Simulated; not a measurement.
# LaP (model cell, started as zinc blende): phonon inputs changed

Which inputs matter for the phonons of LaP (model cell, started as zinc blende), and which break the run?

Method: DFT PBEsol, scalar-relativistic, plane waves, norm-conserving pseudopotentials.

The structure was built from a prototype and need not be the compound's stable phase.

### Step 1. Set-up

The structure is cubic, space group F-43m (No. 216). The conventional cell has a = 6.543 Å, b = 6.543 Å, c = 6.543 Å, α = 90.00°, β = 90.00°, γ = 90.00°. La has 4 P at 2.83 Å nearest. Nearest to P lie 4 La at 2.83 Å. Farther neighbours are not listed.

### Step 2. Modes at Γ

The cell comes from relaxations at this level that are not shown. The zone centre comes first: it holds the modes that light can see, as far as symmetry allows. The response to a homogeneous field gives the Born charges and the dielectric tensor, and its change with displacement the Raman tensors.

input.yaml

```yaml
crystal:
  lattice:
    - [0.0, 3.2715932356, 3.2715932356]
    - [3.2715932356, 0.0, 3.2715932356]
    - [3.2715932356, 3.2715932356, 0.0]
  atoms:
    - { symbol: La, position: [0.0, 0.0, 0.0] }
    - { symbol: P, position: [0.25, 0.25, 0.25] }
kpoints:
  mp_grid: { grid: [8, 8, 8] }
hamiltonian:
  xc: pbesol
  pseudopotentials: { kind: nc }
scf:
  occupations: { method: fixed }
output:
  eigenvalues: true
phonons:
  method: dfpt
  dielectric: true
  rigid_motions: translations
  raman: true
```

The run is started by

```sh
> dft run input.yaml --threads 4 --pin off --max-ram 7168MiB --backend cpu --events-out ev --progress --plain --runs-dir out
```

Numbers of over 12 decimals in the logs are rounded to 6 here.

The log of the run:

```text
Engine: dft, aarch64-unknown-linux-gnu
Pseudopotentials: kind: nc
Pseudopotential: La, nc, valence charge 11, recommended cutoff 1496.626244 eV (normal), La.nc.paw (PseudoDojo's, or run here from an input of PseudoDojo's: the run reads no file of this project's for it)
Pseudopotential: P, nc, valence charge 5, recommended cutoff 598.650497 eV (normal), P.nc.paw (PseudoDojo's, or run here from an input of PseudoDojo's: the run reads no file of this project's for it)
Functional definition: PBEsol
  exchange = pbesol_x
  correlation = pbesol_c
Crystal: 2 atoms, lattice volume = 70.034 Å³
Basis set: ecut = 1496.626244 eV, 9257 PW (Γ), exchange–correlation on 120×120×120 points (8 copies of the dense FFT grid, shifted against one another)
Bands: 12, of which v1, the nominal top of the filled ones, is band 8 counted from 1 (7 counted from 0)
Symmetry: 24 space group operations
k-points: 95 of 512 (irreducible under 4 space group operations, time reversal used)
Non-local potential: La, projectors of the file, l = 0: 2, l = 1: 2, l = 2: 2, l = 3: 2
Non-local potential: P, projectors of the file, l = 0: 2, l = 1: 2, l = 2: 2
Initial density: superposition of atomic densities (chi_scale 0.1, normalization cell, long waves kept (reshape's long-wave potential 0.00 eV rms))
Initial wavefunctions: pseudopotential atomic-orbital guess
Functional: x = pbesol(κ = 0.804, μ = 0.123457), c = pbesol(β = 0.046)
SCF iter   1: F=—  HF=-1146.264377 eV  |F-HF|=—  |Δ(HF+E_count)|=         —  Δρ=2.99e-2  dr2=1.42e0  ethr=3.10e-3  ⟨swp⟩=14.0  Hψ=14264  notcnv=0  defer=250
preconditioner: auto → none  [insulator: Δε(μ)=1.924 eV  Ē_g=10.714 eV  n_scr=14 (ndim 8)  ℏωp=16.6 eV  f_vac=0.000  ε∞_Penn≈3.4]
SCF iter   2: F=—  HF=-1145.854154 eV  |F-HF|=—  |Δ(HF+E_count)|=   4.10e-1  Δρ=1.23e-2  dr2=1.26e-1  ethr=3.10e-3  ⟨swp⟩=5.7  Hψ=3937  notcnv=0  defer=185
SCF iter   3: F=—  HF=-1145.837319 eV  |F-HF|=—  |Δ(HF+E_count)|=   1.68e-2  Δρ=4.56e-3  dr2=2.27e-2  ethr=7.88e-4  ⟨swp⟩=6.1  Hψ=2722  notcnv=0  defer=243
SCF iter   4: F=—  HF=-1145.836773 eV  |F-HF|=—  |Δ(HF+E_count)|=   5.47e-4  Δρ=1.47e-3  dr2=1.24e-3  ethr=1.42e-4  ⟨swp⟩=5.6  Hψ=2780  notcnv=0  defer=275
SCF iter   5: F=—  HF=-1145.837742 eV  |F-HF|=—  |Δ(HF+E_count)|=   9.70e-4  Δρ=2.43e-4  dr2=2.25e-5  ethr=7.75e-6  ⟨swp⟩=5.9  Hψ=3070  notcnv=0  defer=288
SCF iter   6: F=—  HF=-1145.837781 eV  |F-HF|=—  |Δ(HF+E_count)|=   3.87e-5  Δρ=7.06e-5  dr2=5.40e-6  ethr=1.41e-7  ⟨swp⟩=5.6  Hψ=3450  notcnv=0  defer=219
SCF iter   7: F=—  HF=-1145.837781 eV  |F-HF|=—  |Δ(HF+E_count)|=   4.31e-7  Δρ=1.47e-5  dr2=1.10e-7  ethr=3.37e-8  ⟨swp⟩=3.1  Hψ=2233  notcnv=0  defer=194
SCF iter   8: F=—  HF=-1145.837830 eV  |F-HF|=—  |Δ(HF+E_count)|=   4.94e-5  Δρ=2.88e-6  dr2=4.22e-9  ethr=6.90e-10  ⟨swp⟩=5.4  Hψ=3085  notcnv=0  defer=184
SCF iter   9: F=—  HF=-1145.837830 eV  |F-HF|=—  |Δ(HF+E_count)|=  2.63e-10  Δρ=1.26e-6  dr2=7.27e-10  ethr=2.64e-11  ⟨swp⟩=3.9  Hψ=2354  notcnv=0  defer=183
SCF iter  10: F=-1145.837830 eV  HF=-1145.837830 eV  |F-HF|=1.36e-11  |Δ(HF+E_count)|=  1.57e-10  Δρ=1.18e-7  dr2=1.84e-11  ethr=1.00e-12  ⟨swp⟩=36.1  Hψ=29039  notcnv=0
SCF 1 converged in 10 iterations: F = -1145.837830 eV  dr2 = 1.84e-11
  Residual-converged pass: ⟨swp⟩=1.0  Hψ=1522  notcnv=0  max |occ|·‖R‖ = 7.1e-9 eV (tolerance 1.0e-8 eV)  dr2=1.84e-11  max |Δocc| = 0.0e0
DFPT response loops at Γ: preconditioner auto → none (the input reference at scf.mixing.eps_inf says where Resta's filter doesn't serve); β = 0.50; Broyden in place of MSR1
── the response to a field inside a basis, on 8×8×8 k-points: an SCF that follows is theirs, and a resumed run solves both again ──
Bands: 9, of which v1, the nominal top of the filled ones, is band 8 counted from 1 (7 counted from 0)
k-points: 60
Initial density: handed on by an earlier stage of this run
Initial wavefunctions: pseudopotential atomic-orbital guess (no wavefunctions were taken with the density)
Eigensolver: Dense (60 Hₖ)
SCF iter   1: F=—  HF=-1145.835640 eV  |F-HF|=—  |Δ(HF+E_count)|=         —  Δρ=6.14e-5  dr2=2.68e-7  ethr=1.00e-1
preconditioner: auto → none  [insulator: Δε(μ)=1.443 eV  Ē_g=10.100 eV  n_scr=14 (ndim 8)  ℏωp=16.6 eV  f_vac=0.001  ε∞_Penn≈3.7]
SCF iter   2: F=—  HF=-1145.835641 eV  |F-HF|=—  |Δ(HF+E_count)|=   1.25e-6  Δρ=3.09e-5  dr2=6.71e-8  ethr=1.68e-9
SCF iter   3: F=—  HF=-1145.835642 eV  |F-HF|=—  |Δ(HF+E_count)|=   4.37e-7  Δρ=6.61e-6  dr2=4.18e-8  ethr=4.19e-10
SCF iter   4: F=—  HF=-1145.835642 eV  |F-HF|=—  |Δ(HF+E_count)|=   1.12e-9  Δρ=5.33e-7  dr2=1.07e-10  ethr=2.61e-10
SCF iter   5: F=-1145.835642 eV  HF=-1145.835642 eV  |F-HF|=0.00e0  |Δ(HF+E_count)|=  4.09e-11  Δρ=9.50e-8  dr2=2.81e-12  ethr=1.00e-12
SCF 1 converged in 5 iterations: F = -1145.835642 eV  dr2 = 2.81e-12
DFPT response loops at Γ: mixed as the last ones told, above
DFPT response loops at Γ: mixed as the last ones told, above
SCF converged after 10 iterations
Free energy (F): -1145.837830 eV
Harris-Foulkes:  -1145.837830 eV  (|F-HF|=1.36e-11)
Internal energy: -1145.837830 eV  (E = F + TS)
E sigma→0 (E₀):  -1145.837830 eV
Fermi energy:    5.990462 eV
--- Per-component energies (eV) ---
  E_band       = -82.363214
  E_kinetic    = 301.211959
  E_local      = -638.528335  (includes V_loc(G=0)·N_el)
  E_nonlocal   = 129.980941
  E_hartree    = 177.211238
  E_xc         = -282.082187
  E_vxc        = -229.450265  (∫ρ·V_xc dr)
  E_ewald      = -833.631447
  E_smearing   = -0.000000  (= −TS)
  E_closure    = -0.000000  (closes the sum)
  Σ components = -1145.837830   (vs F -1145.837830, Δ=0.00e0)
--- Band table (eV; the first three rows and the last of 95) ---
  k-point 0: bands = [... 4 lower, -2.4766, 4.6685, 4.6685, 4.6685, 7.6572, 8.8844, 8.8844, 8.8844]
  k-point 1: bands = [... 4 lower, -2.3733, 4.5579, 4.7395, 4.7395, 7.9477, 8.7375, 8.7375, 8.8674]
  k-point 2: bands = [... 4 lower, -2.1401, 4.4884, 4.8991, 4.8991, 8.3421, 8.5978, 8.5978, 8.8350]
  k-point 94: bands = [... 4 lower, -1.6198, 4.7607, 4.9560, 5.9905, 7.3960, 8.5204, 8.7608, 8.8622]
--- Phonons (Γ-DFPT): 2 representative perturbations + reference, on 95 of 512 k-points (Σ response iterations 6) ---
  k mesh reduced under 4 symmetry operations, with k and −k counted as one. Each operation leaves every solved perturbation unchanged. A smaller set is not considered because the run solves the response to a homogeneous field
  ASR residual: 3.780e-5 → 0.000e0 eV/Å²; symmetrization residual: 5.190e-7 eV/Å²
  ASR residual per site (eV/Å²): 3.78e-5 1.15e-5
  Γ frequencies (cm⁻¹): 0.00 0.00 0.00 239.50 239.50 239.50
  ε∞ (high-frequency dielectric tensor):
        8.578641     0.000000     0.000000
        0.000000     8.578641    -0.000000
        0.000000    -0.000000     8.578641
  ε⁰ (static dielectric tensor: ions relaxed, cell fixed):
       13.607871    -0.000000    -0.000000
       -0.000000    13.607871     0.000000
       -0.000000     0.000000    13.607871
  ε⁰ − ε∞ (ionic part):
        5.029230    -0.000000    -0.000000
       -0.000000     5.029230     0.000000
       -0.000000     0.000000     5.029230
  softest optical mode at Γ: 239.50 cm⁻¹; the repairs (sum rule, projections) moved no ω² at Γ by more than (0.36 cm⁻¹)²
  Born effective charges Z* (e; rows j = field, columns β = displacement):
    site 0:
         3.22469   -0.00000   -0.00000
        -0.00000    3.22469    0.00000
        -0.00000    0.00000    3.22469
    site 1:
        -3.22469    0.00000    0.00000
         0.00000   -3.22469   -0.00000
         0.00000   -0.00000   -3.22469
  Z* charge neutrality: 9.188e-4 e pre-enforcement
  solved inside a basis spanned on kpoints, on 8×8×8 k-points transformed towards the longest dipole: ε∞ is read to err by 2.6e-2, Z* by 1.2e-2 e (field_mesh: kpoints solves on kpoints); Z* is corrected for what the basis lacks
  Raman tensors (in the event stream and the table raman_tensors.tsv): an entry may err by 2.0e-1 Å², one of the second-order susceptibility by 4.3e0 pm/V (basis, points and sum rule); their sum over the sites missed zero by 3.635e-4 Å² ahead of its enforcement
  optical modes at Γ without the LO–TO term, one row a degenerate level:
      ω (cm⁻¹)  modes    IR ((D/Å)²/amu)  static Raman (Å⁴/amu)  depolarisation
        239.50      3            28.4175               725.7840           0.750
  optical modes at Γ + LO–TO along q̂ = [1.0000, 0.0000, 0.0000]:
      ω (cm⁻¹)  modes    IR ((D/Å)²/amu)  static Raman (Å⁴/amu)  depolarisation
        239.50      2            18.9450               483.8560           0.750
        301.64      1             9.4725               430.8040           0.750
  optical modes at Γ + LO–TO along q̂ = [0.0000, 1.0000, 0.0000]:
      ω (cm⁻¹)  modes    IR ((D/Å)²/amu)  static Raman (Å⁴/amu)  depolarisation
        239.50      2            18.9450               483.8560           0.750
        301.64      1             9.4725               430.8040           0.750
  optical modes at Γ + LO–TO along q̂ = [0.0000, 0.0000, 1.0000]:
      ω (cm⁻¹)  modes    IR ((D/Å)²/amu)  static Raman (Å⁴/amu)  depolarisation
        239.50      2            18.9450               483.8560           0.750
        301.64      1             9.4725               430.8040           0.750
```

It took 3.4 min on 4 threads of Arm Neoverse V2, shared host; peak memory 2.8 GiB.

In the SCF lines HF is the Harris–Foulkes energy and dr2 the Hartree energy of the density residual, in eV; the loop may stop once dr2 is under the threshold and the program's other checks hold. Hψ counts applications of the Hamiltonian.

This step gave:

```
gap on the k-mesh                                       : 1.406 eV
volume per atom                                         : 35.02 Å³
sum-rule residual before enforcement                    : 3.78e-5 eV/Å²
miss of the charge sum rule                             : 9.19e-4 e
estimated error of the dielectric tensor                : 0.02649
estimated error of the Born charges                     : 0.01246 e
point group                                             : -43m
highest optical mode at the zone centre (no LO-TO term) : 239.5 cm⁻¹
lowest optical zone-centre mode                         : 239.5 cm⁻¹
mean high-frequency dielectric constant                 : 8.579
largest Born charge (third of the trace)                : 3.225 e
mean static dielectric constant                         : 13.61
top of the zone-centre spectrum with the field          : 301.6 cm⁻¹
```

Without the LO-TO term. Patterns of degenerate modes are one choice out of their space. The modes at Γ (shares of kinetic energy by element, %):

| mode | frequency (cm⁻¹) | symmetry | La % | P % |
| --- | --- | --- | --- | --- |
| 1 | 0.0 | acoustic | 82 | 18 |
| 2 | 0.0 | acoustic | 82 | 18 |
| 3 | 0.0 | acoustic | 82 | 18 |
| 4 | 239.5 | T2 | 18 | 82 |
| 5 | 239.5 | T2 | 18 | 82 |
| 6 | 239.5 | T2 | 18 | 82 |

Displacements in mode 4 (239.5 cm⁻¹), the largest set to 1:
```
La1  0.00 -0.22  0.00
P2   0.00  1.00  0.00
```

Before it was imposed, the acoustic sum rule was missed by 3.8e-5 eV/Å² and the charge sum rule by 9.2e-4 e. Small misses are needed for a sound result but don't prove that mesh and cutoff are converged. The lowest optical mode is real, 240 cm⁻¹.

### Step 3. Response at finite wavevector

Stability and thermal properties need the whole zone. Linear response on a 2×2×2 q mesh gives force constants as far as a supercell of that size would, and the tensors from the zone-centre run are typed in so that the long-range dipole term is interpolated apart.

input.yaml, the sections that differ from step 2:

```yaml
phonons:
  method: dfpt
  qmesh: [2, 2, 2]
  temperatures: { t_max: 1000, t_step: 50 }
  qpath:
    path:
      - [[0.0, 0.0, 0.0], [-0.5, -0.5, 0.0], [-0.375, -0.375, 0.25]]
      - [[-0.375, 0.0, 0.375], [0.0, 0.0, 0.0], [0.0, 0.0, 0.5], [-0.5, -0.25, 0.25], [-0.5, -0.5, 0.0]]
    npoints: 10
  non_analytic_term:
    high_frequency_dielectric_tensor: [[8.5786, 0.0, 0.0], [0.0, 8.5786, 0.0], [0.0, 0.0, 8.5786]]
    born_effective_charges:
      - { species: La, tensor: [[3.2247, 0.0, 0.0], [0.0, 3.2247, 0.0], [0.0, 0.0, 3.2247]] }
      - { species: P, tensor: [[-3.2247, 0.0, 0.0], [0.0, -3.2247, 0.0], [0.0, 0.0, -3.2247]] }
    source: "zone-centre run at this cell"
# crystal, kpoints, hamiltonian, scf, output: as in step 2
```

The log of the run:

```text
Warning: phonons: the dynamical matrix that this run interpolates holds no multipole term above the dipole-dipole one, and a site of this crystal is no centre of inversion, so its interpolated transverse optical and acoustic branches and sound speeds can stay off near Gamma, and the density of states and the thermodynamics with them. What a run solves at a wave vector of phonons.qpoints, Gamma apart, where the deck admits one, is free of this, and under fd what a larger phonons.supercell samples
[...]
Crystal: 2 atoms, lattice volume = 70.034 Å³
Basis set: ecut = 1496.626244 eV, 9257 PW (Γ), exchange–correlation on 120×120×120 points (8 copies of the dense FFT grid, shifted against one another)
Bands: 12, of which v1, the nominal top of the filled ones, is band 8 counted from 1 (7 counted from 0)
Symmetry: 24 space group operations
k-points: 29 of 512 (time reversal used)
[...]
SCF iter   1: F=—  HF=-1146.264056 eV  |F-HF|=—  |Δ(HF+E_count)|=         —  Δρ=2.99e-2  dr2=1.42e0  ethr=3.10e-3  ⟨swp⟩=13.2  Hψ=4153  notcnv=0  defer=74
[...]
SCF iter  11: F=-1145.837830 eV  HF=-1145.837830 eV  |F-HF|=3.64e-12  |Δ(HF+E_count)|=  5.73e-11  Δρ=9.23e-8  dr2=5.06e-12  ethr=1.00e-12  ⟨swp⟩=36.9  Hψ=8192  notcnv=0
SCF 1 converged in 11 iterations: F = -1145.837830 eV  dr2 = 5.06e-12
NSCF: frozen V_eff on 29 k-points
[...]
DFPT response loops at q = (0, 0, 0) (fractional): preconditioner auto → none (the input reference at scf.mixing.eps_inf says where Resta's filter doesn't serve); β = 0.50; Broyden in place of MSR1
[...]
SCF converged after 11 iterations
Free energy (F): -1145.837830 eV
[...]
Internal energy: -1145.837830 eV  (E = F + TS)
E sigma→0 (E₀):  -1145.837830 eV
Fermi energy:    5.990463 eV
[...]
--- Band table (eV; the first three rows and the last of 29) ---
  k-point 0: bands = [... 4 lower, -2.4766, 4.6685, 4.6685, 4.6685, 7.6572, 8.8844, 8.8844, 8.8844]
  k-point 1: bands = [... 4 lower, -2.3733, 4.5579, 4.7395, 4.7395, 7.9477, 8.7375, 8.7375, 8.8674]
  k-point 2: bands = [... 4 lower, -2.1401, 4.4884, 4.8991, 4.8991, 8.3421, 8.5978, 8.5978, 8.8350]
  k-point 28: bands = [... 4 lower, -1.6198, 4.7607, 4.9560, 5.9905, 7.3960, 8.5204, 8.7608, 8.8622]
--- Phonons (Γ-DFPT): 2 representative perturbations + reference (Σ response iterations 5) ---
  ASR residual: 1.421e-4 → 0.000e0 eV/Å²; symmetrization residual: 1.978e-7 eV/Å²
  ASR residual per site (eV/Å²): 1.42e-4 9.96e-7
  Γ frequencies (cm⁻¹): 0.00 0.00 0.00 239.50 239.50 239.50
--- Phonons (arbitrary-q DFPT): 3 irreducible q on the 2×2×2 mesh ---
  q = [0.0000, 0.0000, 0.0000] (star 1, of the zone-centre solve; hermiticity 7.40e-8, symmetrization 4.82e-15): -0.00 0.00 0.00 239.50 239.50 239.50
  q = [0.0000, 0.0000, -0.5000] (star 4, 2 solved perturbations on 150 of 512 k-point pairs; hermiticity 2.27e-7, symmetrization 2.99e-9, the responses' own estimated error 7.9e-5 eV/Å²): 27.81 27.81 131.75 232.69 232.69 270.92
  q = [0.0000, -0.5000, -0.5000] (star 3, 4 solved perturbations in 308 linear systems a pass and spin channel, the states on 95 of 512 k-point pairs; hermiticity 1.24e-7, symmetrization 3.01e-10, the responses' own estimated error 7.9e-5 eV/Å²): 60.15 60.15 138.74 218.00 218.00 272.11
  sum rule: each row above includes the acoustic sum rule's correction from the zone centre's row sums; it moved no ω² by more than (0.53 cm⁻¹)²
  mesh force constants: q→R imaginary residual 1.46e-17; ASR residual 1.421e-4 → 0.000e0 eV/Å²; symmetrization residual 1.998e-15 eV/Å²
  interpolated dispersion: 63 rows × 6 modes
  density of states and harmonic sums: on the 16×16×16 q-mesh, interpolated from the force constants of a 2×2×2 supercell (with the dipole–dipole term of supplied tensors)
  largest difference from the sums on the solved wave vectors: F 5.42e-2 eV, S 8.65e-5 and C_V 3.22e-5 eV/K
  zero-point energy: 0.058958 eV/cell   skipped modes (ω ≤ 0): 3   left out of the sums: 1.22e-4 of the cell's modes: C_V's classical limit lies that fraction below 3 k_B per atom; for a crystal, a wire or a layer, F and S can be off by more, and a phonons.interpolated_qmesh denser along its periods is the remedy for the sampling
```

Elapsed: 67 s, on 4 threads; peak memory 2 GiB.

This step gave:

```
sum-rule residual before enforcement                       : 1.42e-4 eV/Å²
lowest frequency on the path                               : 0 cm⁻¹
highest frequency on the path or at a solved wavevector    : 301.6 cm⁻¹
mean frequency                                             : 158.5 cm⁻¹
Debye temperature (second moment)                          : 339 K
logarithmic mean frequency                                 : 124.7 cm⁻¹
lowest mode on the q mesh (acoustic modes at Γ apart)      : 27.81 cm⁻¹
zero-point energy per atom                                 : 29.48 meV
heat capacity at 300 K                                     : 23.45 J/(mol atoms K)
vibrational entropy at 300 K                               : 38.52 J/(mol atoms K)
edges of the widest gap between branches, on path and mesh : 138.7, 218 cm⁻¹
```

Frequencies (cm⁻¹) solved at each irreducible wavevector; negative means imaginary. Frequencies by wavevector, by row:

| q in reciprocal lattice units | star | mode 1 | mode 2 | mode 3 | mode 4 | mode 5 | mode 6 |
| --- | --- | --- | --- | --- | --- | --- | --- |
| 0 0 0 | 1 | 0 | 0 | 0 | 239.5 | 239.5 | 239.5 |
| 0 0 -0.5 | 4 | 27.8 | 27.8 | 131.8 | 232.7 | 232.7 | 270.9 |
| 0 -0.5 -0.5 | 3 | 60.1 | 60.1 | 138.7 | 218 | 218 | 272.1 |

Symmetry leaves 3 wavevectors to solve. The lowest mode among them, the acoustic zeros apart, lies at q = (0, 0, -0.5) and is real, 27.8 cm⁻¹.

[end of part 1 of 2]

[Logs are printed without paths, hosts, clocks, repeated set-up lines and the standing remarks that a program may print on its own settings, such as how far it seeks lower states.]

[Hosts, paths, dates, database ids (printed as entryN), source tags and the programs' standing remarks are cut or masked in the printed files.]
